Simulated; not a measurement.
# W2N monolayer: phonon inputs changed, part 2 of 2

Wanted: the effect of changed and faulty phonon settings on W2N monolayer.

DFT PBEsol, scalar-relativistic, plane waves, PAW.

So far, highest frequency on the path or at a solved wavevector (cm⁻¹): step 3 (phonons on a q mesh) 609.

## (4) Test: the unrelaxed cell

The change under test: the unrelaxed cell. Away from rest the second derivatives are not those of a minimum. Against the base run the input also has a 2×2×1 q mesh and a cap on SCF iterations.

The program solves this slab on a cell height of its own, 28.6 Å, in place of the one typed.

Input file input.yaml:

```yaml
crystal:
  lattice:
    - [2.9, 0.0, 0.0]
    - [-1.45, 2.51147, 0.0]
    - [0.0, 0.0, 20.0]
  atoms:
    - { symbol: "N", position: [0.0, 0.0, 0.5] }
    - { symbol: W, position: [0.333333, 0.666667, 0.56] }
    - { symbol: W, position: [0.666667, 0.333333, 0.44] }
  periodic: [true, true, false]
kpoints:
  mp_grid: { grid: [18, 18, 1] }
hamiltonian:
  xc: pbesol
scf:
  occupations: { method: methfessel_paxton, width: 0.15 }
  max_iter: 90
output:
  eigenvalues: true
phonons:
  method: dfpt
  qmesh: [2, 2, 1]
  temperatures: { t_max: 1000, t_step: 50 }
  qpath:
    path:
      - [0.0, 0.0, 0.0]
      - [0.5, 0.0, 0.0]
      - [0.33333333, 0.33333333, 0.0]
      - [0.0, 0.0, 0.0]
    npoints: 10
```

On the command line:

```console
$ dft run input.yaml --threads 8 --pin off --max-ram 14336MiB --backend cpu --events-out ev --progress --plain --runs-dir out
```

Numbers of over 12 decimals in the logs are rounded to 6 here.

Log:

```text
Warning: crystal.periodic: the lattice vector that does not repeat stood 0.000° off the slab's normal, 20.000 Å along it as the deck builds it. The run solves the slab on a vector along the normal, 28.600 Å long, with every atom where it was (on the deck's vector they left 17.60 Å outside them, and the widest stretch free of ions among them is 1.20 Å). A fractional position that the run reports is one of the run's ce [...]
Warning: the atoms were moved onto the symmetric positions of the space group found under crystal.symmetry.tolerance 1.0e-5 (fractional; no operation is sought that the atoms, as they stand in a round, miss by more than twice it, and no atom is moved by as much as it), and the run uses the moved positions. Before a round's move an operation carried an atom to 2.90e-6 Å from where it should land, the largest such dist [...]
Warning: crystal.symmetry: narrowed to the stabiliser of the run's FFT grids — unitary ops 12 → 6. A phonons.method: dfpt run fills in the rows of the dynamical matrix that it does not solve by its symmetry operations, which is exact only for operations that map its FFT grids onto themselves: filled in by any other, the frequencies could depend on the order in which like atoms are typed, or, by more than the grids' own error, on where the crystal sits among the grids' points. Excluded: 6 operations. The run can therefore solve more perturbations, solve them on more k-points, or both, and cost more. [rest of the remark cut]
crystal.periodic: the lattice vector that does not repeat stood 0.000° off the slab's normal, 20.000 Å along it as the deck builds it. The run solves the slab on a vector along the normal, 28.600 Å long, with every atom where it was (on the deck's vector they left 17.60 Å outside them, and the widest stretch free of ions among them is 1.20 Å). A fractional position that the run reports is one of the run's cell, which [...]
Engine: dft, aarch64-unknown-linux-gnu
Pseudopotentials: kind: paw
Pseudopotential: N, paw, valence charge 5, recommended cutoff 420 eV (normal), N.paw
Pseudopotential: W, paw, valence charge 14, recommended cutoff 420 eV (normal), W.paw
Functional definition: PBEsol
  exchange = pbesol_x
  correlation = pbesol_c
Crystal: 3 atoms, lattice volume = 208.301 Å³
Basis set: ecut = 420 eV, 4067 PW (Γ), exchange–correlation on 40×40×384 points (8 copies of the dense FFT grid, shifted against one another)
Bands: 21, of which v1, the nominal top of the filled ones, is band 17 counted from 1 (16 counted from 0)
Symmetry: 12 space group operations
k-points: 37 of 324 (irreducible under 6 space group operations, time reversal used)
Non-local potential: N, projectors of the file, l = 0: 2, l = 1: 2, l = 2: 1
Non-local potential: W, projectors of the file, l = 0: 3, l = 1: 2, l = 2: 2, l = 3: 1
PAW form: soft (Blöchl's): semilocal exchange-correlation on the pseudo side does not see the compensation charge
PAW frozen core: N, regenerated for the run's functional, and the local potential with it (the file was generated under x = pbe(κ = 0.804, μ = 0.219515), c = pbe(β = 0.066725))
PAW frozen core: W, regenerated for the run's functional, and the local potential with it (the file was generated under x = pbe(κ = 0.804, μ = 0.219515), c = pbe(β = 0.066725))
PAW one-centre angular grid: N, 110 points (default); XC on 64 Gauss nodes
PAW one-centre angular grid: W, 590 points (default); XC on 64 Gauss nodes
Initial density: superposition of atomic densities (neutral atoms: chi_scale 0, normalization atom), corrected by the library's trained network
Initial wavefunctions: pseudopotential atomic-orbital guess
Functional: x = pbesol(κ = 0.804, μ = 0.123457), c = pbesol(β = 0.046)
SCF iter   1: F=—  HF=-20888.417425 eV  |F-HF|=—  |Δ(HF+E_count)|=         —  Δρ=8.31e-3  dr2=1.93e-1  ethr=1.77e-3  ⟨swp⟩=12.4  Hψ=6639  notcnv=0
preconditioner: auto → LDOS  [metal: Δε(μ)=0.030 eV  Ē_g=7.793 eV  σ=0.150 eV  W_gap=0.17  n_scr=18 (ndim 8)  ℏωp=10.6 eV  f_vac=0.758  D(μ)=2.34/eV (n_scr^D=12)  β→1.0]
SCF iter   2: F=—  HF=-20888.397998 eV  |F-HF|=—  |Δ(HF+E_count)|=   1.94e-2  S|Δr|=    0.00e0  Δρ=3.88e-3  dr2=3.06e-2  ethr=5.84e-4  ⟨swp⟩=3.2  Hψ=1858  notcnv=0  defer=11
SCF iter   3: F=—  HF=-20888.392905 eV  |F-HF|=—  |Δ(HF+E_count)|=   5.09e-3  S|Δr|=    0.00e0  Δρ=2.99e-4  dr2=8.73e-4  ethr=9.26e-5  ⟨swp⟩=3.6  Hψ=1515  notcnv=0  defer=11
SCF iter   4: F=—  HF=-20888.393094 eV  |F-HF|=—  |Δ(HF+E_count)|=   1.89e-4  S|Δr|=    0.00e0  Δρ=1.54e-4  dr2=7.21e-5  ethr=2.65e-6  ⟨swp⟩=3.6  Hψ=1769  notcnv=0  defer=11
SCF iter   5: F=—  HF=-20888.393103 eV  |F-HF|=—  |Δ(HF+E_count)|=   9.22e-6  S|Δr|=    0.00e0  Δρ=7.82e-5  dr2=3.98e-5  ethr=2.18e-7  ⟨swp⟩=3.7  Hψ=1771  notcnv=0  defer=11
SCF iter   6: F=—  HF=-20888.393104 eV  |F-HF|=—  |Δ(HF+E_count)|=   4.20e-7  S|Δr|=    0.00e0  Δρ=1.91e-5  dr2=1.03e-6  ethr=1.21e-7  ⟨swp⟩=3.9  Hψ=1785  notcnv=0  defer=11
SCF iter   7: F=—  HF=-20888.393248 eV  |F-HF|=—  |Δ(HF+E_count)|=   1.44e-4  S|Δr|=    0.00e0  Δρ=2.81e-6  dr2=1.64e-8  ethr=3.12e-9  ⟨swp⟩=3.6  Hψ=1853  notcnv=0  defer=7
SCF iter   8: F=—  HF=-20888.393248 eV  |F-HF|=—  |Δ(HF+E_count)|=   8.69e-8  S|Δr|=    0.00e0  Δρ=7.33e-7  dr2=1.22e-9  ethr=4.96e-11  ⟨swp⟩=4.3  Hψ=2005  notcnv=0  defer=7
SCF iter   9: F=—  HF=-20888.393248 eV  |F-HF|=—  |Δ(HF+E_count)|=   7.39e-9  S|Δr|=    0.00e0  Δρ=1.96e-7  dr2=8.27e-11  ethr=3.71e-12  ⟨swp⟩=4.4  Hψ=1846  notcnv=0  defer=6
SCF iter  10: F=-20888.393248 eV  HF=-20888.393248 eV  |F-HF|=1.46e-11  |Δ(HF+E_count)|=  4.07e-10  S|Δr|=    0.00e0  Δρ=3.29e-8  dr2=1.79e-12  ethr=1.00e-12  ⟨swp⟩=20.6  Hψ=7732  notcnv=0
SCF 1 converged in 10 iterations: F = -20888.393248 eV  dr2 = 1.79e-12
[...]
phonons: the bands overlap, so this run is a metal and interpolates without the dipole-dipole term. If the crystal is really an insulator or semiconductor, its LO-TO splitting is missing
NSCF: frozen V_eff on 37 k-points
NSCF: frozen V_eff on 91 k-points
DFPT response loops at q = (0, 0, 0) (fractional): preconditioner auto → none (partly filled bands, converged f_vac=0.751); β = 0.50; Broyden in place of MSR1
NSCF: frozen V_eff on 182 k-points
DFPT response loops at q = (0, -0.5, 0) (fractional): mixed as the last ones told, above
```

Run time: 60 s. Hardware: 8 threads of Arm Neoverse V2, shared host; peak memory 1.4 GiB.

The run was cut off at the time limit after its SCF cycle had converged; no result of it is taken.

The program's message: “Warning: crystal.periodic: the lattice vector that does not repeat stood 0.000° off the slab's normal, 20.000 Å along it as the deck builds it. The run solves the slab on a vector along the normal, 28 …”

The fault put into the input: phonons at the unrelaxed input cell.

## (5) Test: response accuracy low

The change under test: response accuracy low. The key sets when the response loops end. Against the base run the input also has a 2×2×1 q mesh.

Input file input.yaml:

```yaml
crystal:
  lattice:
    - [2.7572366177, 0.0, 0.0]
    - [-1.3786183089, 2.3878369552, 0.0]
    - [0.0, 0.0, 28.6]
  atoms:
    - { symbol: "N", position: [0.0, 0.0, 0.3496503497] }
    - { symbol: W, position: [0.3333333333, 0.6666666667, 0.3999103818] }
    - { symbol: W, position: [0.6666666667, 0.3333333333, 0.2993903176] }
  periodic: [true, true, false]
kpoints:
  mp_grid: { grid: [18, 18, 1] }
hamiltonian:
  xc: pbesol
scf:
  occupations: { method: methfessel_paxton, width: 0.15 }
output:
  eigenvalues: true
phonons:
  method: dfpt
  qmesh: [2, 2, 1]
  temperatures: { t_max: 1000, t_step: 50 }
  qpath:
    path:
      - [0.0, 0.0, 0.0]
      - [0.5, 0.0, 0.0]
      - [0.33333333, 0.33333333, 0.0]
      - [0.0, 0.0, 0.0]
    npoints: 10
  response_accuracy: low
```

Log:

```text
Warning: crystal.symmetry: narrowed to the stabiliser of the run's FFT grids — unitary ops 12 → 6. A phonons.method: dfpt run fills in the rows of the dynamical matrix that it does not solve by its symmetry operations, which is exact only for operations that map its FFT grids onto themselves: filled in by any other, the frequencies could depend on the order in which like atoms are typed, or, by more than the grids' own error, on where the crystal sits among the grids' points. Excluded: 6 operations. The run can therefore solve more perturbations, solve them on more k-points, or both, and cost more. [rest of the remark cut]
Engine: dft, aarch64-unknown-linux-gnu
Pseudopotentials: kind: paw
Pseudopotential: N, paw, valence charge 5, recommended cutoff 420 eV (normal), N.paw
Pseudopotential: W, paw, valence charge 14, recommended cutoff 420 eV (normal), W.paw
Functional definition: PBEsol
  exchange = pbesol_x
  correlation = pbesol_c
Crystal: 3 atoms, lattice volume = 188.298 Å³
Basis set: ecut = 420 eV, 3677 PW (Γ), exchange–correlation on 40×40×384 points (8 copies of the dense FFT grid, shifted against one another)
Bands: 21, of which v1, the nominal top of the filled ones, is band 17 counted from 1 (16 counted from 0)
Symmetry: 12 space group operations
k-points: 37 of 324 (irreducible under 6 space group operations, time reversal used)
Non-local potential: N, projectors of the file, l = 0: 2, l = 1: 2, l = 2: 1
Non-local potential: W, projectors of the file, l = 0: 3, l = 1: 2, l = 2: 2, l = 3: 1
PAW form: soft (Blöchl's): semilocal exchange-correlation on the pseudo side does not see the compensation charge
PAW frozen core: N, regenerated for the run's functional, and the local potential with it (the file was generated under x = pbe(κ = 0.804, μ = 0.219515), c = pbe(β = 0.066725))
PAW frozen core: W, regenerated for the run's functional, and the local potential with it (the file was generated under x = pbe(κ = 0.804, μ = 0.219515), c = pbe(β = 0.066725))
PAW one-centre angular grid: N, 110 points (default); XC on 64 Gauss nodes
PAW one-centre angular grid: W, 590 points (default); XC on 64 Gauss nodes
Initial density: superposition of atomic densities (neutral atoms: chi_scale 0, normalization atom), corrected by the library's trained network
Initial wavefunctions: pseudopotential atomic-orbital guess
Functional: x = pbesol(κ = 0.804, μ = 0.123457), c = pbesol(β = 0.046)
SCF iter   1: F=—  HF=-20888.948624 eV  |F-HF|=—  |Δ(HF+E_count)|=         —  Δρ=1.11e-2  dr2=3.46e-1  ethr=1.77e-3  ⟨swp⟩=12.0  Hψ=6486  notcnv=0
preconditioner: auto → LDOS  [metal: Δε(μ)=0.021 eV  Ē_g=7.421 eV  σ=0.150 eV  W_gap=0.12  n_scr=18 (ndim 8)  ℏωp=11.2 eV  f_vac=0.737  D(μ)=1.98/eV (n_scr^D=12)  β→1.0]
SCF iter   2: F=—  HF=-20888.895551 eV  |F-HF|=—  |Δ(HF+E_count)|=   5.31e-2  S|Δr|=    0.00e0  Δρ=4.99e-3  dr2=3.33e-2  ethr=1.05e-3  ⟨swp⟩=2.9  Hψ=1800  notcnv=0  defer=7
SCF iter   3: F=—  HF=-20888.887856 eV  |F-HF|=—  |Δ(HF+E_count)|=   7.70e-3  S|Δr|=    0.00e0  Δρ=8.88e-4  dr2=1.45e-3  ethr=1.01e-4  ⟨swp⟩=3.6  Hψ=1558  notcnv=0  defer=7
SCF iter   4: F=—  HF=-20888.887762 eV  |F-HF|=—  |Δ(HF+E_count)|=   9.45e-5  S|Δr|=    0.00e0  Δρ=2.32e-4  dr2=3.78e-4  ethr=4.40e-6  ⟨swp⟩=3.8  Hψ=1856  notcnv=0  defer=7
SCF iter   5: F=—  HF=-20888.887709 eV  |F-HF|=—  |Δ(HF+E_count)|=   5.27e-5  S|Δr|=    0.00e0  Δρ=6.03e-5  dr2=1.77e-5  ethr=1.15e-6  ⟨swp⟩=3.9  Hψ=1628  notcnv=0  defer=7
SCF iter   6: F=—  HF=-20888.887708 eV  |F-HF|=—  |Δ(HF+E_count)|=   1.33e-6  S|Δr|=    0.00e0  Δρ=1.63e-5  dr2=1.64e-6  ethr=5.36e-8  ⟨swp⟩=4.3  Hψ=1935  notcnv=0  defer=7
SCF iter   7: F=—  HF=-20888.887850 eV  |F-HF|=—  |Δ(HF+E_count)|=   1.42e-4  S|Δr|=    0.00e0  Δρ=2.65e-6  dr2=1.47e-8  ethr=4.96e-9  ⟨swp⟩=3.8  Hψ=1665  notcnv=0  defer=7
SCF iter   8: F=—  HF=-20888.887850 eV  |F-HF|=—  |Δ(HF+E_count)|=   9.06e-8  S|Δr|=    0.00e0  Δρ=8.58e-7  dr2=1.20e-9  ethr=4.44e-11  ⟨swp⟩=4.4  Hψ=2245  notcnv=0  defer=7
SCF iter   9: F=—  HF=-20888.887850 eV  |F-HF|=—  |Δ(HF+E_count)|=   3.71e-9  S|Δr|=    0.00e0  Δρ=1.70e-7  dr2=6.64e-11  ethr=3.63e-12  ⟨swp⟩=3.8  Hψ=2006  notcnv=0  defer=7
SCF iter  10: F=-20888.887850 eV  HF=-20888.887850 eV  |F-HF|=7.28e-11  |Δ(HF+E_count)|=  1.60e-10  S|Δr|=    0.00e0  Δρ=4.71e-8  dr2=3.59e-12  ethr=1.00e-12  ⟨swp⟩=19.1  Hψ=7304  notcnv=0
SCF 1 converged in 10 iterations: F = -20888.887850 eV  dr2 = 3.59e-12
[...]
phonons: the bands overlap, so this run is a metal and interpolates without the dipole-dipole term. If the crystal is really an insulator or semiconductor, its LO-TO splitting is missing
NSCF: frozen V_eff on 37 k-points
WARN: eigensolver did not converge in 2 slots of this pass, the one above among them; of largest residual over every band (k=7): 1 band(s) unlocked (lowest unlocked band 20, counted from 0; max residual 4.61e-4 eV among the unlocked bands, 4.61e-4 eV over every band); of lowest unlocked band (k=7): band 20
NSCF: frozen V_eff on 91 k-points
DFPT response loops at q = (0, 0, 0) (fractional): preconditioner auto → none (partly filled bands, converged f_vac=0.734); β = 0.50; Broyden in place of MSR1
NSCF: frozen V_eff on 182 k-points
DFPT response loops at q = (0, -0.5, 0) (fractional): mixed as the last ones told, above
```

It took 60 s on 8 threads; peak memory 1.3 GiB.

The run was cut off at the time limit after its SCF cycle had converged; no result of it is taken.

The program's message: “Warning: render”

## (6) Test: cold smearing 0.2 eV

The change under test: cold smearing 0.2 eV. Smearing changes how the states near the Fermi level or the gap screen a displacement. Against the base run the input also has a 2×2×1 q mesh.

input.yaml, as its differences from that of step 5:

```diff
@@ -15,3 +15,3 @@
 scf:
-  occupations: { method: methfessel_paxton, width: 0.15 }
+  occupations: { method: cold, width: 0.2 }
 output:
@@ -29,2 +29 @@
     npoints: 10
-  response_accuracy: low
```

Log:

```text
Warning: crystal.symmetry: narrowed to the stabiliser of the run's FFT grids — unitary ops 12 → 6. A phonons.method: dfpt run fills in the rows of the dynamical matrix that it does not solve by its symmetry operations, which is exact only for operations that map its FFT grids onto themselves: filled in by any other, the frequencies could depend on the order in which like atoms are typed, or, by more than the grids' own error, on where the crystal sits among the grids' points. Excluded: 6 operations. The run can therefore solve more perturbations, solve them on more k-points, or both, and cost more. [rest of the remark cut]
Engine: dft, aarch64-unknown-linux-gnu
Pseudopotentials: kind: paw
Pseudopotential: N, paw, valence charge 5, recommended cutoff 420 eV (normal), N.paw
Pseudopotential: W, paw, valence charge 14, recommended cutoff 420 eV (normal), W.paw
Functional definition: PBEsol
  exchange = pbesol_x
  correlation = pbesol_c
Crystal: 3 atoms, lattice volume = 188.298 Å³
Basis set: ecut = 420 eV, 3677 PW (Γ), exchange–correlation on 40×40×384 points (8 copies of the dense FFT grid, shifted against one another)
Bands: 21, of which v1, the nominal top of the filled ones, is band 17 counted from 1 (16 counted from 0)
Symmetry: 12 space group operations
k-points: 37 of 324 (irreducible under 6 space group operations, time reversal used)
Non-local potential: N, projectors of the file, l = 0: 2, l = 1: 2, l = 2: 1
Non-local potential: W, projectors of the file, l = 0: 3, l = 1: 2, l = 2: 2, l = 3: 1
PAW form: soft (Blöchl's): semilocal exchange-correlation on the pseudo side does not see the compensation charge
PAW frozen core: N, regenerated for the run's functional, and the local potential with it (the file was generated under x = pbe(κ = 0.804, μ = 0.219515), c = pbe(β = 0.066725))
PAW frozen core: W, regenerated for the run's functional, and the local potential with it (the file was generated under x = pbe(κ = 0.804, μ = 0.219515), c = pbe(β = 0.066725))
PAW one-centre angular grid: N, 110 points (default); XC on 64 Gauss nodes
PAW one-centre angular grid: W, 590 points (default); XC on 64 Gauss nodes
Initial density: superposition of atomic densities (neutral atoms: chi_scale 0, normalization atom), corrected by the library's trained network
Initial wavefunctions: pseudopotential atomic-orbital guess
Functional: x = pbesol(κ = 0.804, μ = 0.123457), c = pbesol(β = 0.046)
SCF iter   1: F=—  HF=-20888.948776 eV  |F-HF|=—  |Δ(HF+E_count)|=         —  Δρ=1.12e-2  dr2=3.45e-1  ethr=1.77e-3  ⟨swp⟩=11.7  Hψ=6414  notcnv=0
preconditioner: auto → LDOS  [metal: Δε(μ)=0.021 eV  Ē_g=7.421 eV  σ=0.200 eV  W_gap=0.07  n_scr=18 (ndim 8)  ℏωp=11.2 eV  f_vac=0.737  D(μ)=2.07/eV (n_scr^D=12)  β→1.0]
SCF iter   2: F=—  HF=-20888.897867 eV  |F-HF|=—  |Δ(HF+E_count)|=   5.09e-2  S|Δr|=    0.00e0  Δρ=5.69e-3  dr2=4.37e-2  ethr=1.05e-3  ⟨swp⟩=2.7  Hψ=1745  notcnv=0  defer=5
SCF iter   3: F=—  HF=-20888.887786 eV  |F-HF|=—  |Δ(HF+E_count)|=   1.01e-2  S|Δr|=    0.00e0  Δρ=8.97e-4  dr2=1.60e-3  ethr=1.32e-4  ⟨swp⟩=3.5  Hψ=1471  notcnv=0  defer=5
SCF iter   4: F=—  HF=-20888.887730 eV  |F-HF|=—  |Δ(HF+E_count)|=   5.62e-5  S|Δr|=    0.00e0  Δρ=2.10e-4  dr2=3.55e-4  ethr=4.83e-6  ⟨swp⟩=3.8  Hψ=1893  notcnv=0  defer=5
SCF iter   5: F=—  HF=-20888.887693 eV  |F-HF|=—  |Δ(HF+E_count)|=   3.70e-5  S|Δr|=    0.00e0  Δρ=6.62e-5  dr2=1.92e-5  ethr=1.08e-6  ⟨swp⟩=3.9  Hψ=1633  notcnv=0  defer=5
SCF iter   6: F=—  HF=-20888.887690 eV  |F-HF|=—  |Δ(HF+E_count)|=   3.06e-6  S|Δr|=    0.00e0  Δρ=1.91e-5  dr2=2.06e-6  ethr=5.81e-8  ⟨swp⟩=4.4  Hψ=2016  notcnv=0  defer=5
SCF iter   7: F=—  HF=-20888.887827 eV  |F-HF|=—  |Δ(HF+E_count)|=   1.37e-4  S|Δr|=    0.00e0  Δρ=3.31e-6  dr2=1.67e-8  ethr=6.24e-9  ⟨swp⟩=3.8  Hψ=1732  notcnv=0  defer=3
SCF iter   8: F=—  HF=-20888.887827 eV  |F-HF|=—  |Δ(HF+E_count)|=   1.40e-7  S|Δr|=    0.00e0  Δρ=5.50e-7  dr2=6.56e-10  ethr=5.07e-11  ⟨swp⟩=4.6  Hψ=2127  notcnv=0  defer=3
SCF iter   9: F=—  HF=-20888.887827 eV  |F-HF|=—  |Δ(HF+E_count)|=   1.15e-9  S|Δr|=    0.00e0  Δρ=1.65e-7  dr2=3.73e-11  ethr=1.99e-12  ⟨swp⟩=4.4  Hψ=2148  notcnv=0  defer=3
SCF iter  10: F=-20888.887827 eV  HF=-20888.887827 eV  |F-HF|=1.09e-11  |Δ(HF+E_count)|=  3.57e-10  S|Δr|=    0.00e0  Δρ=2.99e-8  dr2=2.25e-12  ethr=1.00e-12  ⟨swp⟩=19.1  Hψ=7307  notcnv=0
SCF 1 converged in 10 iterations: F = -20888.887827 eV  dr2 = 2.25e-12
[...]
phonons: the bands overlap, so this run is a metal and interpolates without the dipole-dipole term. If the crystal is really an insulator or semiconductor, its LO-TO splitting is missing
NSCF: frozen V_eff on 37 k-points
WARN: eigensolver did not converge in 2 slots of this pass, the one above among them; of largest residual over every band (k=7): 1 band(s) unlocked (lowest unlocked band 20, counted from 0; max residual 4.74e-4 eV among the unlocked bands, 4.74e-4 eV over every band); of lowest unlocked band (k=7): band 20
NSCF: frozen V_eff on 91 k-points
DFPT response loops at q = (0, 0, 0) (fractional): preconditioner auto → none (partly filled bands, converged f_vac=0.734); β = 0.50; Broyden in place of MSR1
NSCF: frozen V_eff on 182 k-points
DFPT response loops at q = (0, -0.5, 0) (fractional): mixed as the last ones told, above
```

It took 60 s on 8 threads; peak memory 1.3 GiB.

The run was cut off at the time limit after its SCF cycle had converged; no result of it is taken.

The program's message: “Warning: render”

## (7) Results

```
highest optical mode at the zone centre (no LO-TO term), base : 609 cm⁻¹
lowest optical zone-centre mode, base                         : 94.0 cm⁻¹
```

With the unrelaxed cell the run was stopped at its time limit after 60 s, which says nothing on the setting. With response accuracy low the run was stopped at its time limit after 60 s, which says nothing on the setting. With cold smearing 0.2 eV the run was stopped at its time limit after 60 s, which says nothing on the setting. The base run itself has imaginary modes: it ran to its end, but the structure is not a minimum. With no gap, or one that is small against the smearing, the frequencies hang on the k mesh and the smearing, most of all near Kohn anomalies. The phonon runs are without spin polarisation, although the cell has an odd electron count. In a sheet or slab the interpolated bending branch near Γ is rough, since the rotational sum rule isn't imposed. Spin-orbit coupling is left out, which can matter for the heavy elements here. A phonon run warned that its eigensolver left some bands unconverged in a pass. The starting cell was built on a prototype and not taken from a measurement. These are harmonic frequencies at zero temperature: anharmonic shifts, linewidths and thermal expansion are left out.

[Logs are printed without paths, hosts, clocks, repeated set-up lines and the standing remarks that a program may print on its own settings, such as how far it seeks lower states.]

[Hosts, paths, dates, database ids (printed as entryN), source tags and the programs' standing remarks are cut or masked in the printed files.]
